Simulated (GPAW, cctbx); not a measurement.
## How far are the atoms of ScSI from free atoms?

Question: by how much does bonding change the X-ray structure factors of ScSI, how firmly does DFT give the change, and what does a routine refinement make of it?

The start was made by putting kin elements into a known structure type; the compound need not exist, or be stable, in this form. All numbers below are calculated.

### 1. Find the equilibrium geometry

The density hangs on the geometry, so cell and atoms are relaxed first, with the symmetry held. The cutoff is set higher than for the density because stress converges slowly with plane waves.

Settings: GPAW 26.7.0, PBE, 570 eV, 3×3×2 k-points (along the axes of the calculation cell), Fermi–Dirac width 0.05 eV, BFGS to 0.03 eV/Å.

```text
cell
1.0
     4.945000000    0.000000000    0.000000000
     0.000000000    4.945000000    0.000000000
     0.000000000    0.000000000    6.993000000
I Sc S
2 2 2
Direct
0.000000000 0.000000000 0.000000000
0.500000000 0.500000000 0.000000000
0.000000000 0.500000000 0.293300000
0.500000000 0.000000000 0.706700000
0.500000000 0.500000000 0.500000000
0.000000000 0.000000000 0.500000000
```

```console
$ OMP_NUM_THREADS=1 mpirun -n 4 gpaw python run.py > gpaw.log
```

```text
BFGS:    0      -27.136173        1.662536
BFGS:    1      -27.229789        1.497951
BFGS:    2      -27.608386        0.416959
BFGS:    3      -27.651813        0.113172
BFGS:    4      -27.652398        0.103360
BFGS:    5      -27.656523        0.022271
cell  4.8345 4.8345 6.8569  90.00 90.00 90.00
volume 160.263 A^3, largest force 0.023 eV/A, largest stress 0.10 GPa
```

After 5 steps the volume has changed by -6.3 % and the energy by -0.520 eV; the largest stress left is 0.10 GPa. It took 36 s on 4 cores of Arm Neoverse V2 (shared host), peak memory 0.9 GiB.

Relaxed structure: P4/nmm (no. 129, origin choice 1), a = 4.8345 Å, b = 4.8345 Å, c = 6.8569 Å, α = 90.00°, β = 90.00°, γ = 90.00°.

```csv
atom,mult.,x,y,z
I1,2,0,0,0
Sc1,2,0,1/2,0.3264
S1,2,1/2,1/2,1/2
```

### 2. The all-electron density

X-rays see the whole electron density, so the PAW density is rebuilt with its core regions. Subtracting spherical free atoms from the same code cancels the cores and leaves the deformation density Δρ, the part due to bonding.

Settings: PBE, 450 eV, 4×4×3 k-points (along the axes of the calculation cell), Fermi–Dirac width 0.05 eV; primitive cell of 6 atoms.

```console
$ OMP_NUM_THREADS=1 mpirun -n 4 gpaw python run.py > gpaw.log
```

```text
|iter:   1|       0s |  -29.018179 | +0.31 |       |
|iter:   2|       1s |  -28.626118 | -1.09 | -1.10 |
|iter:   3|       1s |  -27.670636 | -0.56 | -1.16 |
...
|iter:  10|       5s |  -27.696971c| -6.11 | -4.29c|
|iter:  11|       6s |  -27.696978c| -7.14 | -4.74c|
|iter:  12|       6s |  -27.696975c| -7.61c| -5.17c|
```

```text
grid (48, 48, 70)  electrons 180.000  moved by bonding 1.273 e
deformation density beyond 0.5 A of the nuclei: max 0.119, min -0.156 e/A^3
atom        x       y       z   Voronoi charge  moment
I 1    0.0000  0.0000  0.0000     -0.050       0.00
I 2    0.5000  0.5000  0.0000     -0.050       0.00
Sc3    0.0000  0.5000  0.3264      0.320       0.00
Sc4    0.5000  0.0000  0.6736      0.320       0.00
S 5    0.5000  0.5000  0.5000     -0.271       0.00
S 6    0.0000  0.0000  0.5000     -0.271       0.00
mean inner potential of superposed free atoms 14.873 V
total magnetic moment 0.000 muB
```

Deformation density in a plane through the shortest contact of the Sc atom at the origin, in 0.01 e/Å³ (clipped at ±99); x from -1.6 to 4.3 Å, y from 2.4 down to -2.4 Å:

```text
  .  -4   0   0  -1  -1  -1  -1  -1  -1  -1  -1  -1  -1  -2  -1
  .  -4   1   1  -1  -2  -2  -2  -1  -1  -1  -1  -1   0  -1  -1
  2   8   7   3  -2  -3  -3  -2  -1  -1  -1   0   0   0   0  -1
  6  10   8   3  -3  -6  -5  -3  -1   0   0   1   1   1   0  -1
  3   5   5   2  -3  -8  -6  -2   1   1  -1   1   3   1   0  -1
  0   0   0   4   .  -2  -2   2   6   5  -5   .  -1   0   0  -1
  0  -1   2   .   .   .   4   5  10   9   .   .   .  -1   0  -1
  2  -1  -1  -5   .  12   1   3   7   8   0   .   4   5   2  -1
  3   0  -4  -6  -2   0  -2   0   3   3   3   6  11   9   3  -2
  1  -1  -3  -4  -3  -1   0   0   0   1   2   4   7   6   2  -4
  0  -1  -2  -2   0   2   3   2   0   0   0   1   1   1   4   0
 -1  -1  -1   0   1   4   5   2   0   0   1   0  -1   1   8   .
 -1  -1  -1   0   1   3   2  -1  -2   1   3   2  -1   0   0   .
```

Atoms in or within 0.15 Å of the plane: Sc (0.0, 0.0), S (2.7, 0.0) Å. Dots mark points within about 0.45 Å of a nucleus; large values next to them are atomic features.

S gains most (-0.27 e) and Sc loses most (+0.32 e), which isn't the order of electronegativity: valence and coordination count too, and Voronoi cells cut space at the midplane whatever the atoms' sizes. Such charges fall far short of formal ones, since overlapping free atoms already put density on their neighbours. Along the shortest contact from the Sc atom at the map's origin, Sc–S at 2.69 Å, Δρ is +0.08 e/Å³ at the midpoint and highest, +0.11, 1.77 Å from Sc (points within 0.5 Å of a nucleus left out): little sits at the middle, as in a polar contact, whose build-up shifts to the more electronegative atom. At the midpoints of other shortest contacts it is +0.02 (I–Sc, 3.29 Å) e/Å³. Point values carry grid noise of about 0.01 e/Å³. The run needed 12 iterations, 10 s.

### 3. Structure factors

The Fourier components of Δρ, added to those of the free atoms, give the static X-ray structure factors; the Mott–Bethe relation turns them into the Fourier components V of the potential that fast electrons feel.

```text
static structure factors of the conventional cell: F in electrons, V (Mott-Bethe) in volts
   h  k  l      d  |F| table  |F| free   |F| DFT   change   |V| free  |V| DFT  change %
   0  0  1  6.8569    53.794    53.776    53.567   -0.209     1.114    1.395     25.2
   1  0  1  3.9512    30.897    30.922    30.952    0.030     2.827    2.814     -0.5
   0  0  2  3.4285    98.173    98.253    99.003    0.750     5.265    5.013     -4.8
   1  1  0  3.4185    83.800    83.887    84.666    0.779     4.049    3.788     -6.4
   1  1  1  3.0594    80.209    80.213    79.887   -0.325     3.529    3.616      2.5
   1  0  2  2.7966    25.821    25.773    25.762   -0.011     1.931    1.934      0.1
   1  1  2  2.4208   122.860   122.924   123.008    0.083     6.563    6.549     -0.2
   2  0  0  2.4172   135.538   135.577   135.551   -0.025     7.424    7.428      0.1
   0  0  3  2.2856    90.013    89.974    89.796   -0.178     3.835    3.862      0.7
   2  0  1  2.2797    47.560    47.603    47.617    0.014     1.041    1.039     -0.2
   1  0  3  2.0663     3.636     3.630     3.399   -0.231     0.225    0.253     12.5
   2  1  1  2.0620    24.721    24.684    24.464   -0.220     1.528    1.555      1.7
   2  0  2  1.9756    82.386    82.489    82.255   -0.234     3.508    3.534      0.7
   1  1  3  1.9001    31.336    31.365    31.381    0.016     0.103    0.101     -1.6
```

The largest X-ray change is +0.78 e on 110, 0.9 % of |F|. For electrons V goes as (Z − F)/g², so a change of F counts against Z − F, which is small at low angle and wherever the atoms' terms cancel: |V| of 001 moves by +25.2 % (1.11 to 1.40 V) against -0.4 % in |F|. The last three rows still change by up to 0.23 e; the table stops while the angles are still low. The tabulated Hartree–Fock atoms differ from the free DFT atoms by up to 0.10 e, so the choice of reference atom matters too.

### 4. Which functional?

The same geometry is run with other functionals, to see whether the bonding signal is larger than the spread between approximations. Free atoms are LDA for LDA and PBE otherwise. Any other changed setting is in the row's label.

| run | ΔF 110 (e) | ΔF 002 (e) | ΔF 111 (e) | q(S) (e) | moved (e) | time |
| --- | --- | --- | --- | --- | --- | --- |
| PBE | +0.779 | +0.750 | -0.325 | -0.271 | 1.273 | 10 s |
| LDA | +0.708 | +0.678 | -0.313 | -0.259 | 1.197 | 10 s |
| RPBE | +0.830 | +0.800 | -0.332 | -0.283 | 1.370 | 11 s |

At the base's settings ΔF(110) spans +0.708 to +0.830 e, a spread of 16 % of the PBE value; over the three listed reflections the spread is at most 16 %, so sign and size hold across the functionals. Times are from shared hosts.

### 5. Refining ordinary atoms against data with bonding

Routine crystallography fits spherical atoms. To see the bias, intensities are simulated from tabulated atoms plus the DFT change ΔF, so that bonding alone can misfit (7206 reflections of the full sphere, merged to the counts below, to 0.45 Å, 0.5 % proportional noise plus counting noise, assumed isotropic U as listed, Δρ smeared by the mean U) and refined with cctbx over different ranges.

| range | data | R1 | GooF | U I1 (true 0.0069) | U Sc1 (true 0.0097) | U S1 (true 0.0106) | largest shift (Å) | Δρ max, min (e/Å³) |
| --- | --- | --- | --- | --- | --- | --- | --- | --- |
| all data | 578 | 0.0036 | 1.04 | 0.0069 | 0.0097 | 0.0105 | 0.0001 | 0.19, -0.36 |
| low resolution, d > 0.84 | 105 | 0.0026 | 1.26 | 0.0069 | 0.0098 | 0.0106 | 0.0004 | 0.11, -0.08 |
| high order, d < 0.75 | 433 | 0.0044 | 0.98 | 0.0069 | 0.0097 | 0.0105 | 0.0001 | 0.19, -0.26 |
| occupancies free, d > 0.7 | 167 | 0.0027 | 1.19 | 0.0069 | 0.0097 | 0.0105 | 0.0003 | 0.15, -0.14 |

With all data GooF is 1.04, so at this noise the bonding hardly shows; the top residual peak, near noise level, lies 2.92 Å from I and 2.92 Å from I. No U is off by more than 3 s.u. at low resolution. With I1 held at 1 and the scale free, the other occupancies refine to Sc1 0.999(0.002) and S1 0.999(0.002), within three s.u. of full.

### 6. Answer

Bonding moves 1.27 e in the primitive cell of ScSI and changes the structure factors of the conventional cell in the table above by at most 0.78 e (110, 0.9 %), and among reflections above 2 % of the strongest by up to 6.4 % (103). The shortest bond, Sc–S, has Δρ = +0.08 e/Å³ at its midpoint, low for a shared bond; with the charge transfer this is a polar contact. At the base's settings ΔF(110) spans +0.708 to +0.830 e, a spread of 16 % of the PBE value; over the three listed reflections the spread is at most 16 %, so sign and size hold across the functionals. With all data GooF is 1.04, so at this noise the bonding hardly shows. Limits: static density, frozen cores, no spin–orbit coupling.

[Outputs are excerpts: Python notices, other lines and further rows are left out; steps that failed or that the build refused (PBEsol, TPSS) are not shown.]

[Logs are printed without paths, hosts, clocks, repeated set-up lines and the standing remarks that a program may print on its own settings, such as how far it seeks lower states.]
